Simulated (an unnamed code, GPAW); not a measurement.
```
An Al chain with one Cl atom in line: transmission at several levels
1.0
     9.00000    0.00000    0.00000
     0.00000    9.00000    0.00000
     0.00000    0.00000   30.46100
Al Cl
12 1
Direct
  0.50000 0.50000 0.03939
  0.50000 0.50000 0.11818
  0.50000 0.50000 0.19697
  0.50000 0.50000 0.27576
  0.50000 0.50000 0.35455
  0.50000 0.50000 0.43334
  0.50000 0.50000 0.56666
  0.50000 0.50000 0.64545
  0.50000 0.50000 0.72424
  0.50000 0.50000 0.80303
  0.50000 0.50000 0.88182
  0.50000 0.50000 0.96061
  0.50000 0.50000 0.50000
# method: GPAW LCAO, PAW setups; Landauer transmission from Green's functions with principal layers (ASE), zero bias (and 1 further level or step)
# program: GPAW 26.7.0
# settings of one run: DZP basis, PBE, grid spacing 0.2 Å, smearing width 0.1 eV, energies (-2, 2, 0.05) eV, broadening 0.0001 eV, 1×1×3 SCF mesh, 12 k-points along the leads, period 9.6 Å, temperature 500 K, bias (0.1, 0.2, 0.5, 1, 1.5, 2) V
# cost: 7 runs, 3.4 min in all on 2 threads of Arm Neoverse V2, shared host (the runs of this entry)
# notes: The geometry was built from estimated bond lengths and not relaxed, so the numbers describe this model structure. The run had no spin polarisation, so a magnetic state, which chains and small molecules with open shells often have, wasn’t tested. The currents use the zero-bias T(E) throughout, which holds only while the bias is small against the distance to the nearest feature.
# conductance: 1.61 G₀
# transmission at the Fermi level, mean of the spins: 1.63
# thermopower: 2.76 μV/K
```

[Logs are printed without paths, hosts, clocks, repeated set-up lines and the standing remarks that a program may print on its own settings, such as how far it seeks lower states.]

[Hosts, paths, dates, database ids (printed as entryN), source tags and the programs' standing remarks are cut or masked in the printed files.]
